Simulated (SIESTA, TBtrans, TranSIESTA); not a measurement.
# W chain with one bond drawn out by 0.9 Å: electron transport, part 2 of 3

How does W chain with one bond drawn out by 0.9 Å carry current as the voltage rises? The current runs along the third cell vector; the first and last atoms are layers of the leads.

SIESTA 5.4.2, TranSIESTA 5.4.2 and TBtrans 5.4.2; PBE, numerical atomic orbitals (DZP), PseudoDojo norm-conserving files converted to PSML; Green functions with half-infinite leads (the session's first sound run).

So far, transmission at the Fermi level: step 4 (transmission at zero bias) 2.02; step 6 (bias -0.3 V) 1.99. Also open channels of the lead: step 4 6.00.

### 7. Self-consistent junction under bias, bias -0.6 V

This step: PBE, numerical atomic orbitals (DZP), PseudoDojo norm-conserving files converted to PSML; open system by non-equilibrium Green functions (TranSIESTA 5.4.2).

The bias moves on to -0.6 V from the last converged density.

DEV.fdf reads:

```
SystemLabel DEV
NumberOfAtoms 12
NumberOfSpecies 1
%block ChemicalSpeciesLabel
  1 74 W
%endblock ChemicalSpeciesLabel
LatticeConstant 1.0 Ang
%block LatticeVectors
  9.000000 0.000000 0.000000
  0.000000 9.000000 0.000000
  0.000000 0.000000 27.900000
%endblock LatticeVectors
AtomicCoordinatesFormat Ang
%block AtomicCoordinatesAndAtomicSpecies
  4.500000 4.500000 1.125000 1
  4.500000 4.500000 3.375000 1
  4.500000 4.500000 5.625000 1
  4.500000 4.500000 7.875000 1
  4.500000 4.500000 10.125000 1
  4.500000 4.500000 12.375000 1
  4.500000 4.500000 15.525000 1
  4.500000 4.500000 17.775000 1
  4.500000 4.500000 20.025000 1
  4.500000 4.500000 22.275000 1
  4.500000 4.500000 24.525000 1
  4.500000 4.500000 26.775000 1
%endblock AtomicCoordinatesAndAtomicSpecies
XC.Functional GGA
XC.Authors PBE
PAO.BasisSize DZP
PAO.EnergyShift 0.01 Ry
PAO.SplitNorm 0.15
Mesh.Cutoff 300 Ry
ElectronicTemperature 300 K
Spin non-polarized
MaxSCFIterations 120
SCF.MustConverge true
SCF.DM.Tolerance 0.002
SCF.H.Tolerance 0.03 eV
TS.SCF.DM.Tolerance 0.0001
TS.SCF.H.Tolerance 3.675e-04 Ry
SCF.Mixer.Method Pulay
SCF.Mixer.Weight 0.1
SCF.Mixer.History 4
WriteMullikenPop 1
%block kgrid.MonkhorstPack
  1 0 0 0.0
  0 1 0 0.0
  0 0 6 0.0
%endblock kgrid.MonkhorstPack
%block TS.Elecs
  Left
  Right
%endblock TS.Elecs
%block TS.Elec.Left
  HS ELEC.TSHS
  chemical-potential Left
  semi-inf-direction -A3
  electrode-position 1
  bulk true
  Eta 0.0001 eV
  Out-of-core true
  tbt.Out-of-core false
%endblock TS.Elec.Left
%block TS.Elec.Right
  HS ELEC.TSHS
  chemical-potential Right
  semi-inf-direction +A3
  electrode-position end -1
  bulk true
  Eta 0.0001 eV
  Out-of-core true
  tbt.Out-of-core false
%endblock TS.Elec.Right
%block TS.ChemPots
  Left
  Right
%endblock TS.ChemPots
%block TS.ChemPot.Left
  mu V/2
  contour.eq
    begin
      C-Left
      T-Left
    end
%endblock TS.ChemPot.Left
%block TS.Contour.C-Left
  part circle
  from -100.0 eV + V/2 to -10 kT + V/2
  points 40
  method g-legendre
%endblock TS.Contour.C-Left
%block TS.Contour.T-Left
  part tail
  from prev to inf
  points 10
  method g-fermi
%endblock TS.Contour.T-Left
%block TS.ChemPot.Right
  mu -V/2
  contour.eq
    begin
      C-Right
      T-Right
    end
%endblock TS.ChemPot.Right
%block TS.Contour.C-Right
  part circle
  from -100.0 eV - V/2 to -10 kT - V/2
  points 40
  method g-legendre
%endblock TS.Contour.C-Right
%block TS.Contour.T-Right
  part tail
  from prev to inf
  points 10
  method g-fermi
%endblock TS.Contour.T-Right
TS.Elecs.Neglect.Principal true
TS.Contours.Eq.Pole 2.5 eV
%block TS.Contours.nEq
  neq
%endblock TS.Contours.nEq
%block TS.Contour.nEq.neq
  part line
  from -|V|/2 - 5 kT to |V|/2 + 5 kT
  delta 0.02 eV
  method mid-rule
%endblock TS.Contour.nEq.neq
SaveElectrostaticPotential true
DM.UseSaveDM true
SolutionMethod transiesta
TS.Voltage -0.6 eV
TS.SCF.dQ.Converge false
TS.Contours.nEq.Eta 0.005 eV
```

The run is started by

```bash
> OMP_NUM_THREADS=1 mpirun -n 2 siesta DEV.fdf > main.scf-0.6.out
```

Run time: 56 s. Hardware: 2 MPI ranks of Intel Xeon Platinum 8559C (Emerald Rapids), shared host; peak memory 0.74 GiB.

Electrostatic, mean over the points within 1.5 Å of the atoms' projections. Potential energy less that at 0 V, bias -0.6 V against z:

```
z (Å)  potential energy less that at 0 V, bias -0.6 V (eV)
    0                                               -0.300
    1                                               -0.293
    2                                               -0.287
    3                                               -0.281
    4                                               -0.277
    5                                               -0.274
    6                                               -0.275
    7                                               -0.285
    8                                               -0.308
    9                                               -0.282
   10                                               -0.259
   11                                               -0.175
   12                                               -0.280
   13                                               -0.230
   14                                              -7.6e-4
   15                                                0.239
   16                                                0.252
   17                                                0.169
   18                                                0.248
   19                                                0.275
   20                                                0.299
   21                                                0.278
   22                                                0.271
   23                                                0.273
   24                                                0.277
   25                                                0.283
   26                                                0.289
   27                                                0.296
```

The open region is not held to a fixed charge; it ends 0.0047 electron over neutrality, which is small.

### 8. Transmission and current under bias, bias -0.6 V

This step: PBE, numerical atomic orbitals (DZP), PseudoDojo norm-conserving files converted to PSML; open system by non-equilibrium Green functions (TBtrans 5.4.2).

TBT.fdf reads:

```
TS.Voltage -0.6 eV
%block TBT.k
  1 0 0 0.0
  0 1 0 0.0
  0 0 1 0.0
%endblock TBT.k
%block TBT.Contour.line
  from -2.0125 eV to 2.0125 eV
  delta 0.025 eV
  method mid-rule
%endblock TBT.Contour.line
TBT.T.Bulk true
TBT.DOS.Gf true
TBT.T.Eig 3
TBT.Elecs.Eta 0.0001 eV
TBT.DOS.A true
TBT.Current.Orb true
%include DEV.fdf
```

The run is started by

```bash
> OMP_NUM_THREADS=1 mpirun -n 2 tbtrans TBT.fdf > main.tbt-0.6.out
```

It took 4.7 s on 2 MPI ranks; peak memory 0.19 GiB.

One spin; bias -0.6 V. Transmission against energy, zero at the mean Fermi level:

energy (eV), transmission and a bar from the least value:
```
   -2.000       1.17 ####
   -1.900       1.21 #####
   -1.800       1.24 ######
   -1.700       1.27 #######
   -1.600       1.31 ########
   -1.500       1.34 #########
   -1.400       1.37 ##########
   -1.300       1.39 ###########
   -1.200       1.42 ############
   -1.100       1.45 #############
   -1.000       1.47 ##############
   -0.900       1.50 ###############
   -0.800       1.52 ################
   -0.700       1.54 ################
   -0.600       1.56 #################
   -0.500       1.58 ##################
   -0.400       1.70 ######################
   -0.300       1.83 ##########################
   -0.200       1.90 #############################
   -0.100       1.93 ##############################
    0.000       1.93 ##############################
    0.100       1.93 ##############################
    0.200       1.93 ##############################
    0.300       1.92 #############################
    0.400       1.91 #############################
    0.500       1.91 #############################
    0.600       1.91 #############################
    0.700       1.91 #############################
    0.800       1.91 #############################
    0.900       1.91 #############################
    1.000       1.92 #############################
    1.100       1.93 ##############################
    1.200       1.93 ##############################
    1.300       1.94 ##############################
    1.350       1.94 ##############################
    1.400       1.94 ##############################
    1.500       1.91 #############################
    1.600       1.86 ###########################
    1.700       1.82 ##########################
    1.800       1.71 ######################
    1.900       1.09 #
    2.000       1.06
```

The current is -89.0 μA for both spins, so I/V is 1.91 G0. TBtrans prints one spin, half of that.

### 9. The open system under bias, bias -0.9 V

This step: PBE, numerical atomic orbitals (DZP), PseudoDojo norm-conserving files converted to PSML; open system by non-equilibrium Green functions (TranSIESTA 5.4.2).

The bias moves on to -0.9 V from the last converged density.

DEV.fdf, as its differences from that of step 7:

```diff
@@ -132,3 +132,3 @@
 SolutionMethod transiesta
-TS.Voltage -0.6 eV
+TS.Voltage -0.9 eV
 TS.SCF.dQ.Converge false
```

The run is started by

```bash
> OMP_NUM_THREADS=1 mpirun -n 2 siesta DEV.fdf > main.scf-0.9.out
```

Elapsed: 55 s, on 2 MPI ranks; peak memory 0.73 GiB.

Electrostatic, mean over the points within 1.5 Å of the atoms' projections. The potential energy less that at 0 V, bias -0.9 V by z:

```
z (Å)  potential energy less that at 0 V, bias -0.9 V (eV)
    0                                               -0.450
    1                                               -0.440
    2                                               -0.431
    3                                               -0.422
    4                                               -0.415
    5                                               -0.411
    6                                               -0.413
    7                                               -0.429
    8                                               -0.465
    9                                               -0.426
   10                                               -0.404
   11                                               -0.273
   12                                               -0.435
   13                                               -0.354
   14                                             -0.00627
   15                                                0.360
   16                                                0.382
   17                                                0.256
   18                                                0.381
   19                                                0.408
   20                                                0.445
   21                                                0.413
   22                                                0.405
   23                                                0.407
   24                                                0.415
   25                                                0.424
   26                                                0.434
   27                                                0.444
```

The open region is not held to a fixed charge; it ends 0.0032 electron over neutrality, which is small.

### 10. Side by side

Results by setting:

```
bias (V)  excess charge of the open region (e)
    -0.9                               0.00323
    -0.6                               0.00469
    -0.3                               0.00562
```

The runs together. The potential energy less that at 0 V by z:

```
z (Å)  -0.9 (eV)  -0.6 (eV)  -0.3 (eV)
    0     -0.450     -0.300     -0.150
    1     -0.440     -0.293     -0.147
    2     -0.431     -0.287     -0.144
    3     -0.422     -0.281     -0.141
    4     -0.415     -0.277     -0.138
    5     -0.411     -0.274     -0.137
    6     -0.413     -0.275     -0.137
    7     -0.429     -0.285     -0.143
    8     -0.465     -0.308     -0.154
    9     -0.426     -0.282     -0.141
   10     -0.404     -0.259     -0.127
   11     -0.273     -0.175    -0.0864
   12     -0.435     -0.280     -0.137
   13     -0.354     -0.230     -0.113
   14   -0.00627    -7.6e-4    0.00224
   15      0.360      0.239      0.120
   16      0.382      0.252      0.126
   17      0.256      0.169     0.0852
   18      0.381      0.248      0.123
   19      0.408      0.275      0.139
   20      0.445      0.299      0.151
   21      0.413      0.278      0.140
   22      0.405      0.271      0.136
   23      0.407      0.273      0.137
   24      0.415      0.277      0.139
   25      0.424      0.283      0.142
   26      0.434      0.289      0.145
   27      0.444      0.296      0.148
```

### 11. Transmission and current under bias, bias -0.9 V

This step: PBE, numerical atomic orbitals (DZP), PseudoDojo norm-conserving files converted to PSML; open system by non-equilibrium Green functions (TBtrans 5.4.2).

TBT.fdf, as its differences from that of step 8:

```diff
@@ -1,2 +1,2 @@
-TS.Voltage -0.6 eV
+TS.Voltage -0.9 eV
 %block TBT.k
```

The run is started by

```bash
> OMP_NUM_THREADS=1 mpirun -n 2 tbtrans TBT.fdf > main.tbt-0.9.out
```

The job ended after 4.8 s (2 MPI ranks; peak memory 0.19 GiB).

One spin; bias -0.9 V. The transmission by energy, zero at the mean Fermi level:

```
energy (eV)  transmission
     -2.000          1.14
     -1.800          1.24
     -1.600          1.30
     -1.400          1.36
     -1.200          1.41
     -1.000          1.46
     -0.800          1.51
     -0.600          1.55
     -0.400          1.59
     -0.200          1.80
      0.000          1.87
      0.200          1.88
      0.400          1.89
      0.600          1.90
      0.800          1.91
      1.000          1.92
      1.175          1.93
      1.200          1.93
      1.400          1.84
      1.600          1.74
      1.800          1.08
      2.000         0.993
```

The current is -126 μA for both spins, so I/V is 1.81 G0. TBtrans prints one spin, half of that. By hand: Landauer's sum over the window from -0.45 to 0.45 eV: T at five even points is 1.58, 1.77, 1.87, 1.89, 1.89, Simpson's rule gives a mean of 1.82, and I ≈ 77.48 µS × 1.82 × -0.9 V = -127 μA, with sharp Fermi edges.

### 12. The series together

The runs compared:

```
bias (V)  current (A, both spins)
    -0.9                 -1.26e-4
    -0.6                 -8.90e-5
    -0.3                 -4.61e-5
```

The runs together. Transmission against energy, zero at the mean Fermi level:

```
energy (eV)   -0.9  -0.6  -0.3
     -2.000   1.14  1.17  1.18
     -1.900   1.20  1.21  1.21
     -1.800   1.24  1.24  1.24
     -1.700   1.27  1.27  1.28
     -1.600   1.30  1.31  1.31
     -1.500   1.33  1.34  1.34
     -1.400   1.36  1.37  1.37
     -1.300   1.38  1.39  1.40
     -1.200   1.41  1.42  1.43
     -1.100   1.44  1.45  1.45
     -1.000   1.46  1.47  1.48
     -0.900   1.48  1.50  1.50
     -0.800   1.51  1.52  1.53
     -0.700   1.53  1.54  1.55
     -0.600   1.55  1.56  1.57
     -0.500   1.57  1.58  1.68
     -0.400   1.59  1.70  1.79
     -0.300   1.61  1.83  1.89
     -0.200   1.80  1.90  1.95
     -0.100   1.85  1.93  1.99
     -0.025   1.87  1.93  1.99
      0.000   1.87  1.93  1.99
      0.100   1.88  1.93  1.98
      0.200   1.88  1.93  1.96
      0.300   1.89  1.92  1.94
      0.400   1.89  1.91  1.93
      0.500   1.89  1.91  1.92
      0.600   1.90  1.91  1.91
      0.700   1.90  1.91  1.91
      0.800   1.91  1.91  1.91
      0.900   1.92  1.91  1.91
      1.000   1.92  1.92  1.92
      1.100   1.93  1.93  1.92
      1.175   1.93  1.93  1.93
      1.200   1.93  1.93  1.93
      1.300   1.92  1.94  1.94
      1.350   1.90  1.94  1.94
      1.400   1.84  1.94  1.95
      1.500   1.81  1.91  1.95
      1.600   1.74  1.86  1.95
      1.700   1.54  1.82  1.90
      1.800   1.08  1.71  1.89
      1.900   1.03  1.09  1.83
      2.000  0.993  1.06  1.62
```

### 13. The I-V curve

This step: PBE, numerical atomic orbitals (DZP), PseudoDojo norm-conserving files converted to PSML; open system by non-equilibrium Green functions (SIESTA post-processed).

The currents of all voltages are gathered, beside the estimate that a fixed zero-bias T(E) would give.

Table of current through one cell, both spins by bias:

```
bias (V)  self-consistent (μA)  from the zero-bias transmission (μA)
   0.000                     0                                     0
  -0.300                 -46.1                                 -46.6
  -0.600                 -89.0                                 -92.3
  -0.900                  -126                                  -136
```

[end of part 2 of 3]

[Logs are printed without paths, hosts, clocks, repeated set-up lines and the standing remarks that a program may print on its own settings, such as how far it seeks lower states.]

[Hosts, paths, dates, database ids (printed as entryN), source tags and the programs' standing remarks are cut or masked in the printed files.]
